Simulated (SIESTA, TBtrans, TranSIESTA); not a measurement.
**Transport through 1,2-ethanediamine between two Li chains (relaxed at zero bias, lead layers held)**

Which level of theory is enough for the transmission of 1,2-ethanediamine between two Li chains (relaxed at zero bias, lead layers held)? The current runs along the third cell vector; the first and last atoms are layers of the leads.

Method: PBE, numerical atomic orbitals (DZP), PseudoDojo norm-conserving files converted to PSML; other levels are named step by step, in the first sound run; inputs show where later runs differ, in SIESTA 5.4.2, TranSIESTA 5.4.2 and TBtrans 5.4.2.

### Step 1. Starting point

The cell holds 22 atoms: 10 Li, 2 N, 8 H and 2 C. Cell: a = 9.035 Å, b = 9.000 Å, c = 33.729 Å, α = 90.0°, β = 90.0°, γ = 90.0°. Regions: left electrode layer, 3 atoms (3 Li); scattering region, 16 atoms (4 Li, 2 N, 8 H and 2 C); right electrode layer, 3 atoms (3 Li). Vacuum lies along a and b. The structure's axis is c.

### Step 2. Relaxing the channel

The cell was put together by a script, and a conductance hangs on how the channel binds, so the channel relaxes first, in a cell of fixed length. The input lists the atoms that are held; the electrode layers are among them, since they must match the electrode run.

Input file RELAX.fdf:

```
SystemLabel RELAX
NumberOfAtoms 22
NumberOfSpecies 4
%block ChemicalSpeciesLabel
  1 3 Li
  2 7 N
  3 1 H
  4 6 C
%endblock ChemicalSpeciesLabel
LatticeConstant 1.0 Ang
%block LatticeVectors
  9.034941 0.000000 0.000000
  0.000000 9.000000 0.000000
  0.000000 0.000000 33.728760
%endblock LatticeVectors
AtomicCoordinatesFormat Ang
%block AtomicCoordinatesAndAtomicSpecies
  4.517471 4.500000 1.475000 1
  4.517471 4.500000 4.425000 1
  4.517471 4.500000 7.375000 1
  4.517471 4.500000 10.325000 1
  4.517471 4.500000 13.275000 1
  3.857853 4.500000 15.088782 2
  3.250004 5.313600 15.182353 3
  3.250012 3.686393 15.182359 3
  5.485036 5.381605 16.054630 3
  5.485040 3.618414 16.054640 3
  4.843891 4.500009 16.167160 4
  4.191056 4.500018 17.561599 4
  3.549923 5.381622 17.674123 3
  3.549896 3.618433 17.674125 3
  5.784932 3.686398 18.546403 3
  5.784941 5.313607 18.546414 3
  5.177092 4.500005 18.639979 2
  4.517471 4.500000 20.453760 1
  4.517471 4.500000 23.403760 1
  4.517471 4.500000 26.353760 1
  4.517471 4.500000 29.303760 1
  4.517471 4.500000 32.253760 1
%endblock AtomicCoordinatesAndAtomicSpecies
XC.Functional GGA
XC.Authors PBE
PAO.BasisSize DZP
PAO.EnergyShift 0.01 Ry
PAO.SplitNorm 0.15
Mesh.Cutoff 300 Ry
ElectronicTemperature 800 K
Spin non-polarized
MaxSCFIterations 100
SCF.MustConverge false
SCF.DM.Tolerance 0.0002
SCF.H.Tolerance 0.002 eV
SCF.Mixer.Method Pulay
SCF.Mixer.Weight 0.1
SCF.Mixer.History 10
WriteMullikenPop 1
PAO.Polarization.NonPerturbative true
%block kgrid.MonkhorstPack
  1 0 0 0.0
  0 1 0 0.0
  0 0 3 0.0
%endblock kgrid.MonkhorstPack
MD.TypeOfRun Broyden
MD.Steps 40
MD.MaxForceTol 0.05 eV/Ang
MD.MaxDispl 0.15 Ang
Geometry.Must.Converge false
WriteForces true
WriteMDXmol true
%block Geometry.Constraints
  atom [1 -- 3]
  atom [20 -- 22]
%endblock Geometry.Constraints
```

Started as:

```sh
> OMP_NUM_THREADS=1 mpirun -n 4 siesta RELAX.fdf > relax.out
```

The log of the run:

```text
[set-up: chosen lines alone; mixer, timer, moment and ruler lines and repeats of a warning are left out throughout]
                           *  WELCOME TO SIESTA  *
reinit: Reading from file RELAX.fdf
reinit: System Label: RELAX
Semicore shell(s) with  2 electrons included in the valence for Li
%block PAO.Basis                 # Define Basis set
# WARNING: This information might be incomplete!
Li                    3                    # Species label, number of l-shells
 n=1   0   1                         # n, l, Nzeta
   2.447
   1.000
 n=2   0   2                         # n, l, Nzeta
   8.986      6.783
   1.000      1.000
 n=2   1   1                         # n, l, Nzeta
   8.986
   1.000
N                     3                    # Species label, number of l-shells
 n=2   0   2                         # n, l, Nzeta
   3.944      2.617
   1.000      1.000
 n=2   1   2                         # n, l, Nzeta
   4.781      3.167
   1.000      1.000
 n=3   2   1                         # n, l, Nzeta
   4.781
   1.000
H                     2                    # Species label, number of l-shells
 n=1   0   2                         # n, l, Nzeta
   5.233      3.529
   1.000      1.000
 n=2   1   1                         # n, l, Nzeta
   5.233
   1.000
C                     3                    # Species label, number of l-shells
 n=2   0   2                         # n, l, Nzeta
   4.484      3.048
   1.000      1.000
 n=2   1   2                         # n, l, Nzeta
   5.436      3.692
   1.000      1.000
 n=3   2   1                         # n, l, Nzeta
   5.436
   1.000
%endblock PAO.Basis
siesta: System type = bulk
initatomlists: Number of atoms, orbitals, and projectors:     22   152   152
redata: Spin configuration                          = none
redata: Mesh Cutoff                                 =   300.0000 Ry
redata: Max. number of SCF Iter                     =      100
Total number of electrons:    56.000000
siesta: k-grid: Number of k-points = 2
  [ 1 -- 3 ]
  [ 20 -- 22 ]
                        Begin Broyden opt. move =      0
Attempting to read DM from file... Failed...
InitMesh: MESH = 96 x 96 x 360 = 3317760
InitMesh: Mesh cutoff (required, used) =   300.000   312.028 Ry
[...]
iscf     Eharris(eV)        E_KS(eV)     FreeEng(eV)     dDmax    Ef(eV) dHmax(eV)
   scf:    1    -2962.609620    -2962.700427    -2962.785438  1.872704 -3.483435  3.989927
   scf:    2    -2964.647770    -2964.488447    -2964.577088  0.111415 -3.342448  3.796223
   scf:    3    -2965.497573    -2965.062025    -2965.151949  0.021178 -3.286110  2.353889
   scf:    4    -2966.580820    -2966.080424    -2966.179641  0.219002 -2.971118  0.680815
   scf:    5    -2966.192349    -2966.155234    -2966.257377  0.071401 -2.881139  0.395950
   scf:    6    -2966.125854    -2966.165673    -2966.271255  0.147485 -2.775801  0.523232
   scf:    7    -2966.182505    -2966.174691    -2966.279944  0.014537 -2.783565  0.417734
   scf:    8    -2966.189915    -2966.184180    -2966.288597  0.019826 -2.790840  0.196419
   scf:    9    -2966.186608    -2966.186276    -2966.290484  0.012119 -2.792535  0.020487
   scf:   10    -2966.186903    -2966.186672    -2966.290441  0.001210 -2.793572  0.033421
   scf:   11    -2966.186765    -2966.186779    -2966.290541  0.004862 -2.791753  0.018108
   scf:   12    -2966.186372    -2966.186595    -2966.290522  0.001901 -2.790603  0.023544
[... 73 or more further cycles, with the geometry moves between them ...]
   scf:    3    -2966.390668    -2966.388780    -2966.487398  0.016771 -2.799103  0.017216
   scf:    4    -2966.388610    -2966.388699    -2966.487410  0.000865 -2.799307  0.009170
   scf:    5    -2966.388602    -2966.388654    -2966.487421  0.000168 -2.799199  0.005051
   scf:    6    -2966.388678    -2966.388666    -2966.487423  0.000109 -2.799124  0.004629
   scf:    7    -2966.388715    -2966.388691    -2966.487424  0.000152 -2.798976  0.001828
SCF Convergence by DM+H criterion
max |DM_out - DM_in|         :     0.0001519061
max |H_out - H_in|      (eV) :     0.0018277078
SCF cycle converged after 7 iterations
[...]
siesta: E_KS(eV) =            -2966.3887
[...]
Max    0.055432    constrained
[...]
Begin Broyden opt. move =      9
[...]
InitMesh: MESH = 96 x 96 x 360 = 3317760
InitMesh: Mesh cutoff (required, used) =   300.000   312.028 Ry
[...]
iscf     Eharris(eV)        E_KS(eV)     FreeEng(eV)     dDmax    Ef(eV) dHmax(eV)
   scf:    1    -2966.431277    -2966.390869    -2966.489329  0.003709 -2.799360  0.038167
   scf:    2    -2966.343457    -2966.375404    -2966.474204  0.010787 -2.797035  0.462637
   scf:    3    -2966.392606    -2966.390928    -2966.489437  0.010063 -2.799227  0.015619
   scf:    4    -2966.390750    -2966.390843    -2966.489450  0.000852 -2.799480  0.004283
   scf:    5    -2966.390836    -2966.390840    -2966.489451  0.000078 -2.799461  0.003264
   scf:    6    -2966.390833    -2966.390837    -2966.489452  0.000115 -2.799420  0.002034
   scf:    7    -2966.390850    -2966.390844    -2966.489452  0.000053 -2.799384  0.001501
SCF Convergence by DM+H criterion
max |DM_out - DM_in|         :     0.0000528915
max |H_out - H_in|      (eV) :     0.0015005204
SCF cycle converged after 7 iterations
[...]
siesta: E_KS(eV) =            -2966.3908
[...]
Max    0.045195    constrained
[...]
outcoor: Relaxed atomic coordinates (Ang):
[...]
siesta: Final energy (eV):
siesta:  Band Struct. =   -1436.060147
siesta:       Kinetic =    2141.484949
siesta:       Hartree =    3329.203720
siesta:         Edftu =       0.000000
siesta:       Eso     =       0.000000
siesta:    Ext. field =       0.000000
siesta:         Exch. =    -751.448831
siesta:         Corr. =     -48.814623
siesta:     Bulk bias =       0.000000
siesta:   Exch.-corr. =    -800.263454
siesta:  Ion-electron =   -9258.977233
siesta:       Ion-ion =    1622.161175
siesta:       Ekinion =       0.000000
siesta: D3 dispersion =       0.000000
siesta:         Total =   -2966.390844
siesta:         Fermi =      -2.799384
siesta: Atomic forces (eV/Ang):
siesta:      1   -0.000037    0.000000   -0.048556
siesta:      2    0.000374    0.000000    0.072033
siesta:      3   -0.002268   -0.000000   -0.068568
siesta:      4    0.026940    0.000002   -0.008183
siesta:      5   -0.036777    0.000000    0.003373
siesta:      6   -0.020497    0.002659    0.001678
siesta:      7    0.004988    0.020958   -0.045195
siesta:      8    0.003499   -0.023266   -0.044801
siesta:      9   -0.011065   -0.007612   -0.018149
siesta:     10   -0.011474    0.008553   -0.017963
siesta:     11   -0.020986   -0.001556   -0.006261
siesta:     12    0.021160    0.001483    0.006366
siesta:     13    0.011428   -0.008492    0.017985
siesta:     14    0.011041    0.007587    0.018154
siesta:     15   -0.004817   -0.021170    0.045168
siesta:     16   -0.003455    0.023290    0.044800
siesta:     17    0.020173   -0.002446   -0.001768
siesta:     18    0.036778    0.000002   -0.003367
siesta:     19   -0.026940   -0.000002    0.008186
siesta:     20    0.002268    0.000000    0.068568
siesta:     21   -0.000374   -0.000000   -0.072036
siesta:     22    0.000037   -0.000000    0.048551
siesta: ----------------------------------------
siesta:    Tot   -0.000006   -0.000009    0.000016
[...]
WARNING: BASIS_ENTHALPY and BASIS_HARRIS_ENTHALPY files are deprecated. They will be removed in future releases.
[...]
Mulliken Atomic Populations:
Atom #   charge [q] valence [e]  Species
     1    -0.001005    3.001005  Li
     2    -0.004899    3.004899  Li
     3    -0.021982    3.021982  Li
     4     0.072015    2.927985  Li
     5    -0.155553    3.155553  Li
     6     0.193826    4.806174  N
     7    -0.012920    1.012920  H
     8    -0.012940    1.012940  H
     9    -0.182403    1.182403  H
    10    -0.182381    1.182381  H
    11     0.308240    3.691760  C
    12     0.308245    3.691755  C
    13    -0.182382    1.182382  H
    14    -0.182403    1.182403  H
    15    -0.012922    1.012922  H
    16    -0.012942    1.012942  H
    17     0.193826    4.806174  N
    18    -0.155552    3.155552  Li
    19     0.072015    2.927985  Li
    20    -0.021981    3.021981  Li
    21    -0.004898    3.004898  Li
    22    -0.001004    3.001004  Li
--------------------
 Total    -0.000000
[...]
Job completed
Job completed
```

Wall time 2.3 min (4 MPI ranks of Arm Neoverse V1, shared host); peak memory 1.3 GiB.

Step by step:

| step | energy less that of the first step (eV) |
| --- | --- |
| 1 | 0.0000 |
| 2 | -0.0818 |
| 3 | -0.1106 |
| 4 | -0.1388 |
| 5 | -0.1562 |
| 6 | -0.1844 |
| 7 | -0.1928 |
| 8 | -0.1965 |
| 9 | -0.2021 |

The atoms that moved most (Å):

```
atom      dx      dy      dz  length
 Li5  -0.006   0.000  -0.119   0.120
Li18   0.006   0.000   0.119   0.120
  H7  -0.040   0.020  -0.059   0.074
 H15   0.040  -0.020   0.059   0.074
  H8  -0.040  -0.020  -0.059   0.074
 H16   0.040   0.020   0.059   0.074
Li19  -0.017   0.000  -0.049   0.052
 Li4   0.017   0.000   0.049   0.052
```

Final coordinates:

```xyz
22
Lattice="9.0349 0.0000 0.0000 0.0000 9.0000 0.0000 0.0000 0.0000 33.7288" Properties=species:S:1:pos:R:3
Li    4.5175    4.5000    1.4750
Li    4.5175    4.5000    4.4250
Li    4.5175    4.5000    7.3750
Li    4.5348    4.5000   10.3744
Li    4.5111    4.5000   13.1557
N     3.8303    4.5000   15.0583
H     3.2096    5.3338   15.1235
H     3.2096    3.6662   15.1235
H     5.4879    5.3979   16.0354
H     5.4879    3.6021   16.0354
C     4.8350    4.5000   16.1622
C     4.2000    4.5000   17.5666
H     3.5470    5.3979   17.6933
H     3.5470    3.6021   17.6933
H     5.8254    3.6662   18.6052
H     5.8254    5.3338   18.6052
N     5.2046    4.5000   18.6704
Li    4.5238    4.5000   20.5731
Li    4.5001    4.5000   23.3544
Li    4.5175    4.5000   26.3538
Li    4.5175    4.5000   29.3038
Li    4.5175    4.5000   32.2538
```

This step gave:

```yaml
free_energy: -2966.4895 eV
fermi_energy: -2.799 eV
orbitals: 152
largest_force_component_on_a_free_atom: 0.04519 eV/Å
geometry_steps: 10
```

The path lists 9 of the run's 10 geometries; the energy of the last one is missing from the table. From the first geometry to the last the energy changes by -0.204 eV.

### Step 3. The electrode

This step: PBE, numerical atomic orbitals (DZP), PseudoDojo norm-conserving files converted to PSML; periodic bulk run (SIESTA 5.4.2).

System of this step: principal layer of the lead. The cell holds 3 atoms: 3 Li. Its edges and angles: a = 9.035 Å, b = 9.000 Å, c = 8.850 Å, α = 90.0°, β = 90.0°, γ = 90.0°. Vacuum lies along a and b. The structure's axis is c.

The half-infinite leads enter through self-energies, which come from the Hamiltonian of one bulk principal layer. This run also gives the lead's Fermi level, to which the junction is matched.

Input file ELEC.fdf:

```
SystemLabel ELEC
NumberOfAtoms 3
NumberOfSpecies 4
%block ChemicalSpeciesLabel
  1 3 Li
  2 7 N
  3 1 H
  4 6 C
%endblock ChemicalSpeciesLabel
LatticeConstant 1.0 Ang
%block LatticeVectors
  9.034941 0.000000 0.000000
  0.000000 9.000000 0.000000
  0.000000 0.000000 8.850000
%endblock LatticeVectors
AtomicCoordinatesFormat Ang
%block AtomicCoordinatesAndAtomicSpecies
  4.517471 4.500000 1.475000 1
  4.517471 4.500000 4.425000 1
  4.517471 4.500000 7.375000 1
%endblock AtomicCoordinatesAndAtomicSpecies
XC.Functional GGA
XC.Authors PBE
PAO.BasisSize DZP
PAO.EnergyShift 0.01 Ry
PAO.SplitNorm 0.15
Mesh.Cutoff 300 Ry
ElectronicTemperature 300 K
Spin non-polarized
MaxSCFIterations 200
SCF.MustConverge true
SCF.DM.Tolerance 0.0001
SCF.H.Tolerance 0.001 eV
SCF.Mixer.Method Pulay
SCF.Mixer.Weight 0.1
SCF.Mixer.History 10
WriteMullikenPop 1
PAO.Polarization.NonPerturbative true
%block kgrid.MonkhorstPack
  1 0 0 0.0
  0 1 0 0.0
  0 0 34 0.0
%endblock kgrid.MonkhorstPack
Diag.ParallelOverK true
TS.HS.Save true
TS.DE.Save true
```

Started as:

```sh
> OMP_NUM_THREADS=1 mpirun -n 4 siesta ELEC.fdf > dzp.lead.out
```

The log of the run:

```text
[set-up: chosen lines alone; mixer, timer, moment and ruler lines and repeats of a warning are left out throughout]
                           *  WELCOME TO SIESTA  *
reinit: Reading from file ELEC.fdf
reinit: System Label: ELEC
Semicore shell(s) with  2 electrons included in the valence for Li
%block PAO.Basis                 # Define Basis set
# WARNING: This information might be incomplete!
Li                    3                    # Species label, number of l-shells
 n=1   0   1                         # n, l, Nzeta
   2.447
   1.000
 n=2   0   2                         # n, l, Nzeta
   8.986      6.783
   1.000      1.000
 n=2   1   1                         # n, l, Nzeta
   8.986
   1.000
N                     3                    # Species label, number of l-shells
 n=2   0   2                         # n, l, Nzeta
   3.944      2.617
   1.000      1.000
 n=2   1   2                         # n, l, Nzeta
   4.781      3.167
   1.000      1.000
 n=3   2   1                         # n, l, Nzeta
   4.781
   1.000
H                     2                    # Species label, number of l-shells
 n=1   0   2                         # n, l, Nzeta
   5.233      3.529
   1.000      1.000
 n=2   1   1                         # n, l, Nzeta
   5.233
   1.000
C                     3                    # Species label, number of l-shells
 n=2   0   2                         # n, l, Nzeta
   4.484      3.048
   1.000      1.000
 n=2   1   2                         # n, l, Nzeta
   5.436      3.692
   1.000      1.000
 n=3   2   1                         # n, l, Nzeta
   5.436
   1.000
%endblock PAO.Basis
siesta: System type = bulk
initatomlists: Number of atoms, orbitals, and projectors:      3    18    24
redata: Spin configuration                          = none
redata: Mesh Cutoff                                 =   300.0000 Ry
redata: Max. number of SCF Iter                     =      200
Total number of electrons:     9.000000
siesta: k-grid: Number of k-points = 18
Attempting to read DM from file... Failed...
InitMesh: MESH = 96 x 96 x 96 = 884736
InitMesh: Mesh cutoff (required, used) =   300.000   312.028 Ry
[...]
iscf     Eharris(eV)        E_KS(eV)     FreeEng(eV)     dDmax    Ef(eV) dHmax(eV)
   scf:    1     -584.831120     -584.169847     -584.174244  0.687089 -3.631071  0.325852
   scf:    2     -584.169952     -584.169899     -584.174296  0.000983 -3.605387  0.291188
   scf:    3     -584.170329     -584.170118     -584.174509  0.008577 -3.384702  0.006178
   scf:    4     -584.170115     -584.170116     -584.174510  0.000112 -3.384855  0.001193
   scf:    5     -584.170117     -584.170116     -584.174510  0.000023 -3.384215  0.000297
SCF Convergence by DM+H criterion
max |DM_out - DM_in|         :     0.0000228553
max |H_out - H_in|      (eV) :     0.0002969079
SCF cycle converged after 5 iterations
[...]
siesta: E_KS(eV) =             -584.1701
[...]
Max    0.000002    constrained
[...]
siesta: Final energy (eV):
siesta:  Band Struct. =    -320.152987
siesta:       Kinetic =     422.619339
siesta:       Hartree =     266.335624
siesta:         Edftu =       0.000000
siesta:       Eso     =       0.000000
siesta:    Ext. field =       0.000000
siesta:         Exch. =    -125.861616
siesta:         Corr. =      -6.284442
siesta:     Bulk bias =       0.000000
siesta:   Exch.-corr. =    -132.146058
siesta:  Ion-electron =   -1105.653947
siesta:       Ion-ion =     -35.325074
siesta:       Ekinion =       0.000000
siesta: D3 dispersion =       0.000000
siesta:         Total =    -584.170116
siesta:         Fermi =      -3.384215
[...]
WARNING: BASIS_ENTHALPY and BASIS_HARRIS_ENTHALPY files are deprecated. They will be removed in future releases.
[...]
Mulliken Atomic Populations:
Atom #   charge [q] valence [e]  Species
     1     0.000000    3.000000  Li
     2    -0.000000    3.000000  Li
     3    -0.000000    3.000000  Li
--------------------
 Total    -0.000000
[...]
Job completed
Job completed
```

Wall time 3.6 s (4 MPI ranks); peak memory 0.8 GiB.

Numbers from this step:

```
free energy                                    : -584.1745 eV
Fermi energy                                   : -3.384 eV
orbitals                                       : 18
largest coupling past the next principal layer : 0 eV
```

SIESTA lists orbital radii in bohr. The longest on the lead's atoms, 8.99 bohr, is 4.76 Å, so two such orbitals overlap up to 9.51 Å; the nearest atoms of layers two apart are 11.80 Å apart. The projectors of the pseudopotentials let the Hamiltonian reach a little farther than the overlap.

The open system couples each principal layer to its neighbours alone. The stored Hamiltonian has no element past the next layer.

[end of part 1 of 4]

[Logs are printed without paths, hosts, clocks, repeated set-up lines and the standing remarks that a program may print on its own settings, such as how far it seeks lower states.]

[Hosts, paths, dates, database ids (printed as entryN), source tags and the programs' standing remarks are cut or masked in the printed files.]

[The hand estimate by Mott's formula is printed only where it lies within 25 % of the full integral.]
